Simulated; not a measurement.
# Simulated STM of V monolayer on Au(100), started antiferromagnetic, part 4 of 4

What would an STM show on V monolayer on Au(100), started antiferromagnetic at several biases?

Plane-wave DFT, PBE, built-in PAW (the session's first sound run).

So far, work function, upper face (eV): step 2 (relaxation) 4.44; step 3 (images and spectra) 4.51.

### 5. The same run with other settings: efield.ramp_width = 0.04

Level of this step: plane-wave DFT, PBE, built-in PAW; Tersoff-Hamann images.

Another changed input: it repeats the earlier run that gave the images with efield.ramp_width from 0.06 to 0.04; its output block differs too.

Contents of input.yaml:

```yaml
crystal:
  lattice:
    - [4.08, 0.0, 0.0]
    - [0.0, 4.08, 0.0]
    - [0.0, 0.0, 25.16]
  atoms:
    - { symbol: Au, position: [0.0, 0.0, 0.3378378378] }
    - { symbol: Au, position: [0.5, 0.5, 0.3378378378] }
    - { symbol: Au, position: [0.0, 0.5, 0.4189189189] }
    - { symbol: Au, position: [0.5, 0.0, 0.4189189189] }
    - { symbol: Au, position: [0.0, 0.0, 0.5039775707] }
    - { symbol: Au, position: [0.5, 0.5, 0.5039775637] }
    - { symbol: Au, position: [0.0, 0.5, 0.5913351108] }
    - { symbol: Au, position: [0.5, 0.0, 0.5913351108] }
    - { symbol: V, position: [0.0, 0.0, 0.665451687], spin: 3.0 }
    - { symbol: V, position: [0.5, 0.5, 0.665451644], spin: -3.0 }
magnetization:
  spin_polarized: true
kpoints:
  mp_grid: { grid: [14, 14, 1] }
hamiltonian:
  xc: pbe
scf:
  occupations: { method: fermi_dirac, width: 0.05 }
  convergence: { dr2_threshold: 1.0e-09 }
  n_extra_bands: 22
efield:
  axis: 3
  dipole_correction: true
  ramp_position: 0.97
  ramp_width: 0.04
output:
  band_densities: [{ e_range: [-0.5, 0] }, { e_range: [0, 0.5] }]
  write_potential: true
  write_density: true
  volumetric_format: npy
```

The run is started by

```sh
dft run input.yaml --threads 4 --pin off --max-ram 6144MiB --backend cpu --events-out ev --progress --plain --runs-dir out
```

Numbers of over 12 decimals in the logs are rounded to 6 here.

Log:

```text
[...]
Crystal: 10 atoms, lattice volume = 418.823 Å³
Basis set: ecut = 420 eV, 8173 PW (Γ)
Bands: 111, of which v1, the nominal top of the filled ones, is band 89 counted from 1 (88 counted from 0)
Symmetry: 8 space group operations
k-points: 36 of 196
[...]
Starting moments: Σ|m| = 6 μB on 2 of 10 sites
[...]
SCF iter   1: F=—  HF=-111018.614683 eV  |F-HF|=—  |Δ(HF+E_count)|=         —  Δρ=3.08e-2 (↑3.08e-2 ↓3.08e-2)  dr2=5.85e1  dr2_m=7.21e-1  M=0.000 μB ∫|m|=4.692 μB  β_m=0.30  ethr=3.10e-3  p=0.000 e·Å  D=5.53e-6 V/Å  ΔV_dip=-0.00 eV  dr2_dipole=1.57e1  V_vac-E_F(+/−)=4.85/4.85 eV  ⟨swp⟩=6.8  Hψ=31652  notcnv=0  defer=203
[...]
SCF iter  18: F=-111015.422925 eV  HF=-111015.422925 eV  |F-HF|=5.68e-10  |Δ(HF+E_count)|=  1.60e-10  Δρ=2.20e-7 (↑1.07e-7 ↓2.20e-7)  dr2=6.05e-10  dr2_m=4.65e-11  M=0.000 μB ∫|m|=4.786 μB  ethr=1.00e-12  p=0.049 e·Å  D=2.14e-2 V/Å  ΔV_dip=-0.54 eV  dr2_dipole=7.47e-11  V_vac-E_F(+/−)=4.51/5.04 eV  ⟨swp⟩=12.6  Hψ=29977  notcnv=0
SCF 1 converged in 18 iterations: F = -111015.422925 eV  dr2 = 6.05e-10
[...]
SCF converged after 18 iterations
Magnetization: 0.0000 μB (89.0000 up, 89.0000 down)
Absolute magnetization: 4.7976 μB (∫|ρ↑−ρ↓|, with the PAW one-centre terms)
[...]
Per-site moments (μB) at R_I (Å): [(-0.00665934, 1.190061), (0.00665939, 1.190061), (5.957566231596735e-9, 1.190061), (5.95756616028657e-9, 1.190061), (-0.019007, 1.190061), (0.019007, 1.190061), (-2.9928890282482503e-7, 1.140096), (-2.992889033037388e-7, 1.140096), (2.079109, 1.140096), (-2.079108, 1.140096)]
Free energy (F): -111015.422925 eV
[...]
Internal energy: -111015.349224 eV  (E = F + TS)
E sigma→0 (E₀):  -111015.386074 eV
Entropy (-TS):   -0.073701 eV (-7.370 meV/atom)
Fermi energy:    4.962417 eV
Dipole field:    D = 0.021354 V/Å  (p = 0.049426 e·Å, saw-weighted, corrected)
Work function:   Φ+ = 4.5068 eV   Φ− = 5.0441 eV
[...]
--- Band table (eV; the first three rows and the last of 72) ---
  k-point 0 ↑: bands = [... 85 lower, 4.0403, 4.7860, 4.8385, 4.8385, 4.8881, 6.1871, 6.7386, 6.7386, ... 18 higher]
  k-point 1 ↑: bands = [... 85 lower, 4.0595, 4.7270, 4.8023, 4.9013, 4.9770, 6.2037, 6.6293, 6.7867, ... 18 higher]
  k-point 2 ↑: bands = [... 85 lower, 4.1268, 4.5203, 4.8373, 5.0209, 5.0539, 5.9120, 6.4593, 6.8656, ... 18 higher]
  k-point 35 ↓: bands = [... 85 lower, 4.5445, 4.5445, 4.7107, 4.9071, 4.9335, 5.1798, 5.1798, 5.2904, ... 18 higher]
--- Band densities, each state counted as filled ---
  window                                       electrons  max residual (eV)  cut levels
  e_range: [-0.5, 0]                 2.678571 + 2.678571             2.3e-6           0
  e_range: [0, 0.5]                  1.469388 + 1.469388             1.2e-5           0
```

Wall time 4.5 min (4 threads of Arm Neoverse V1, shared host); peak memory 3.6 GiB.

Tip height over the top atom over a1 and a2. Constant current at the density 3.699e-04 e/Å^3, sample bias -0.5 V.

Ten even steps from '0' (3.4960 Å) to '9' (3.5040 Å), each cell a mean:
```
001122344678899999887644322110
111123344667899999876644332111
222223334667778887776643332222
222333334456677777665443333322
444433334445555555554443333444
555544433333444444433333444555
666665443333333333333334456666
887776543332222222223334567778
888876644332211111223344667888
999887644322110001122344678899
999887644322110001122344678899
999887644322110001122344678899
999876644332111111123344667899
887776643332222222223334667778
777665443333322222333334456677
555554443333444444433334445555
444433333444555555544433333444
333333334456666666665443333333
222223334567778887776543332222
111223344667888888876644332211
001122344678899999887644322110
001122344678899999887644322110
```
Columns: a1 from 0 to 0.967; rows upwards: a2 from 0 to 0.967.

Tip height over the top atom over a1 and a2. Constant current at the density 3.699e-04 e/Å^3, sample bias -0.5 V, tip polarisation 0.4 along the up spin.

Ten even steps from '_' (3.445 Å) to '@' (3.540 Å), each cell a mean:
```
@@@@@@@@@@@@%%%%######******************######%%%%@@@@@@@@@@
@@@@@@@@@@%%%%%%####********++++++********####%%%%%%@@@@@@@@
@@@@@@@@%%%%%%####******++++++++++++++******####%%%%%%@@@@@@
%%%%%%%%%%######****++++==============++++****######%%%%%%%%
%%%%%%%%####****++++++======------======++++++****####%%%%%%
##########****++++====--------::--------====++++****########
######******++++==----::::::::::::::::::----==++++******####
**********++++==----::::..............::::----==++++********
********++++====--::::....__________....::::--====++++******
******++++====----::....______________....::----====++++****
******++++====--::::....______________....::::--====++++****
******++++====----::....______________....::----====++++****
********++++==----::::....__________....::::----==++++******
********++++====----::::..............::::----====++++******
######******++====----::::::......::::::----====++******####
##########****++++==------::::::::::------==++++****########
%%%%%%######****++++======----------======++++****######%%%%
%%%%%%%%%%####******++++==============++++******####%%%%%%%%
@@@@@@%%%%%%######****++++++++++++++++++****######%%%%%%@@@@
@@@@@@@@@@%%%%######******++++++++++******######%%%%@@@@@@@@
@@@@@@@@@@@@%%%%######******************######%%%%@@@@@@@@@@
@@@@@@@@@@@@%%%%######******************######%%%%@@@@@@@@@@
```
Columns: a1 from 0 to 0.967; rows upwards: a2 from 0 to 0.967.

Tip height over the top atom over a1 and a2. Constant current at the density 2.181e-04 e/Å^3, sample bias +0.5 V.

Ten even steps from '0' (3.489 Å) to '9' (3.507 Å), each cell a mean:
```
999998765432100000123456789999
999998765433110001133456789999
999888766543322222334566788899
888887766554433333445566778888
777776666655555555555666667777
555666666666666666666666666655
333445566777778887777766554433
222344566788899999888766544322
111233456788999999988765433211
000123456789999999998765432100
000123456789999999998765432100
000123456789999999998765432100
001133456789999999998765433110
222334566788899999888766543322
333445566778888888887766554433
555555666667777777776666655555
666666666666655555666666666666
887777766554433333445566777778
999888766544322222344566788899
999988765433211111233456788999
999998765432100000123456789999
999998765432100000123456789999
```
Columns: a1 from 0 to 0.967; rows upwards: a2 from 0 to 0.967.

Tip height over the top atom over a1 and a2. Constant current at the density 2.181e-04 e/Å^3, sample bias +0.5 V, tip polarisation 0.4 along the up spin.

Ten even steps from '_' (3.44 Å) to '@' (3.56 Å), each cell a mean:
```
@@@@@@@@@@%%%%##****++++====------====++++****##%%%%@@@@@@@@
@@@@@@@@%%%%####****++======------======++****####%%%%@@@@@@
@@@@@@%%%%####****++++====----------====++++****####%%%%@@@@
%%%%%%%%####****++++====--------------====++++****####%%%%%%
##########****++++====----::::::::::----====++++****########
**********++++====----::::::::::::::::::----====++++********
****++++++++====----::::..............::::----====++++++++**
++++++======------::::........__........::::------======++++
==========----::::::....______________....::::::----========
======------::::::....__________________....::::::------====
------------::::::....__________________....::::::----------
====--------::::::....__________________....::::::--------==
========------::::::....______________....::::::------======
++++========----::::::....__________....::::::----========++
++++++++++======----::::..............::::----======++++++++
********++++++====----::::::......::::::----====++++++******
########****++++====----::::::::::::::----====++++****######
%%%%%%######****++++==------::::::------==++++****######%%%%
@@@@%%%%%%####****++====--------------====++****####%%%%%%@@
@@@@@@@@%%%%####**++++====----------====++++**####%%%%@@@@@@
@@@@@@@@@@%%%%##****++++====------====++++****##%%%%@@@@@@@@
@@@@@@@@@@%%%%##****++++======--======++++****##%%%%@@@@@@@@
```
Columns: a1 from 0 to 0.967; rows upwards: a2 from 0 to 0.967.

Site moment by atom:

| atom | site moment (μB) |
| --- | --- |
| Au1 | -0.01 |
| Au2 | 0.01 |
| Au3 | 0.00 |
| Au4 | 0.00 |
| Au5 | -0.02 |
| Au6 | 0.02 |
| Au7 | 0.00 |
| Au8 | 0.00 |
| V9 | 2.08 |
| V10 | -2.08 |

| quantity | this run | earlier run | difference |
| --- | --- | --- | --- |
| work function, upper face (eV) | 4.507 | 4.507 | 4.8e-5 |
| work function, lower face (eV) | 5.044 | 5.044 | -2.6e-5 |
| dipole along the normal (e·Å) | 0.04943 | 0.04943 | -5.2e-6 |
| decay constant at -0.5 V (Å⁻¹) | 1.101 | 1.101 | 5.3e-7 |
| corrugation at -0.5 V, setpoint from 3.5 Å (Å) | 0.008383 | 0.008382 | 3.5e-7 |
| corrugation at -0.5 V, setpoint from 3.5 Å, polarised tip (Å) | 0.09507 | 0.09507 | -3.4e-7 |
| decay constant at +0.5 V (Å⁻¹) | 1.050 | 1.050 | 2.1e-6 |
| corrugation at +0.5 V, setpoint from 3.5 Å (Å) | 0.01863 | 0.01863 | -1.1e-6 |

Nothing in the table moves by 0.01 in its unit (for the dipole 0.5 % and 5e-5 e·Å). The run took 18 SCF cycles against 17.

### 6. Results

| Property | Result |
| --- | --- |
| work function | 4.51 eV |
| filled states, sample bias -0.1 V, setpoint the mean density at 3.5 Å | corrugation 0.035 Å, highest over V |
| filled states, sample bias -0.5 V, setpoint the mean density at 3.5 Å | corrugation 0.0084 Å, too flat to name a site |
| filled states, sample bias -1 V, setpoint the mean density at 3.5 Å | corrugation 0.029 Å, highest over Au |
| empty states, sample bias +0.1 V, setpoint the mean density at 3.5 Å | corrugation 0.034 Å, highest over V |
| empty states, sample bias +0.5 V, setpoint the mean density at 3.5 Å | corrugation 0.019 Å, highest over V |
| empty states, sample bias +1 V, setpoint the mean density at 3.5 Å | corrugation 0.055 Å, highest over V |

The bright spots lie over V or, by bias and height, over Au in the filled states and over V in the empty states, with corrugations from 0.0084 to 0.055 Å. Between 3 and 5 Å the density falls as exp(−2κz) with κ from 1.05 to 1.13 Å⁻¹, so the current drops by a factor of 8.2 to 9.6 per ångström. A spin-polarised tip changes the corrugation; over all biases run the largest change is from 0.055 to 0.20 Å. Atoms of opposite moment, alike to a plain tip, then look different. Windows of 0.1 eV or less hold few states of the mesh, so their images are sensitive to sampling. The Tersoff-Hamann model takes an s-wave tip and leaves out forces between tip and sample. The in-plane cell was held at the value typed in, not relaxed. The magnetic order is the one reached from the typed start; other orders were not compared. Spin-orbit coupling is left out, which matters for the bands of elements this heavy.

[Logs are printed without paths, hosts, clocks, repeated set-up lines and the standing remarks that a program may print on its own settings, such as how far it seeks lower states.]

[Hosts, paths, dates, database ids (printed as entryN), source tags and the programs' standing remarks are cut or masked in the printed files.]
